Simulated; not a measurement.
# 2H-MoSSe bilayer, 2H (AA'): gap against displacement field D/eps0, fitted and tested on a withheld row

System: 2H-MoSSe bilayer, 2H (AA'), 2 Se, 2 Mo and 2 S in the cell. Cell as run: a = 3.214, b = 3.214, c = 49.258 Å, angles 90.0, 90.0, 120.0°, 6 atoms. From the study “The 2H-MoSSe bilayer (2H stacking) between two gates”.

Method: plane-wave DFT, PBE-D3(BJ), built-in PAW; response to a displacement field between two gates. The program's warnings: xc potential rough in thin density. Spin-orbit coupling is left out, which matters for the bands of elements this heavy.

The smaller of the gaps on the path and on the k-mesh, counted as 0 under 0.03 eV.

Computed values, one withheld:

```
displacement field D/eps0 (V/nm)  gap (eV)
                         -1.8095    0.9650
                               0    0.8720
                         0.90476         ?
                          1.8095    0.7619
                          2.7143    0.7024
                           3.619    0.6418
```

**Question.** What gap should the row at displacement field D/eps0 = 0.90476 V/nm hold? Fit a suitable law to the other rows.

**Law.** A field shifts band edges to first order where they sit on different layers and to second order through mixing, so the gap is fitted as a parabola in the field. In symbols, E_g = c0 + c1 D + c2 D², with gap in eV.

**Fit.** Least squares on 5 rows gives c0 = 0.870718, c1 = -0.056072 and c2 = -0.0020497.

```csv
displacement field D/eps0 (V/nm),computed,fit,computed − fit
-1.8095,0.9650,0.96547,-0.00047
0,0.8720,0.87072,0.00128
1.8095,0.7619,0.76254,-0.00064
2.7143,0.7024,0.70342,-0.00102
3.619,0.6418,0.64095,0.00085
```

The linear term is -0.0561 eV per V/nm and the quadratic one -0.00205 eV per (V/nm)².

**Prediction.** At displacement field D/eps0 = 0.90476 V/nm the law predicts 0.81831 eV. The computed value is 0.8186 eV, 0.00029 above the prediction (under 0.1 % of it). The row lies between fitted rows, so this is an interpolation. The miss is smaller than the rms residual of the fit, 0.00090.

Measured cost of this study's runs, whether or not they are used above (PBE-D3(BJ), MoSeS, 6 atoms, k-mesh 24×24×1, cutoff 420 eV), all on 4 threads of Intel Xeon 6975P-C (Granite Rapids), shared host:

| run | runs | wall time |
| --- | --- | --- |
| SCF, bands and DOS | 3 | 32 to 40 s each |
| SCF and bands | 3 | 35 to 37 s each |

[Logs are printed without paths, hosts, clocks, repeated set-up lines and the standing remarks that a program may print on its own settings, such as how far it seeks lower states.]

[Hosts, paths, dates, database ids (printed as entryN), source tags and the programs' standing remarks are cut or masked in the printed files.]

[Maps of the electrostatic potential energy from the program leave out the sawtooth potential of an applied field or a dipole correction, so their vacuum need not be flat; planar profiles and work functions include it.]
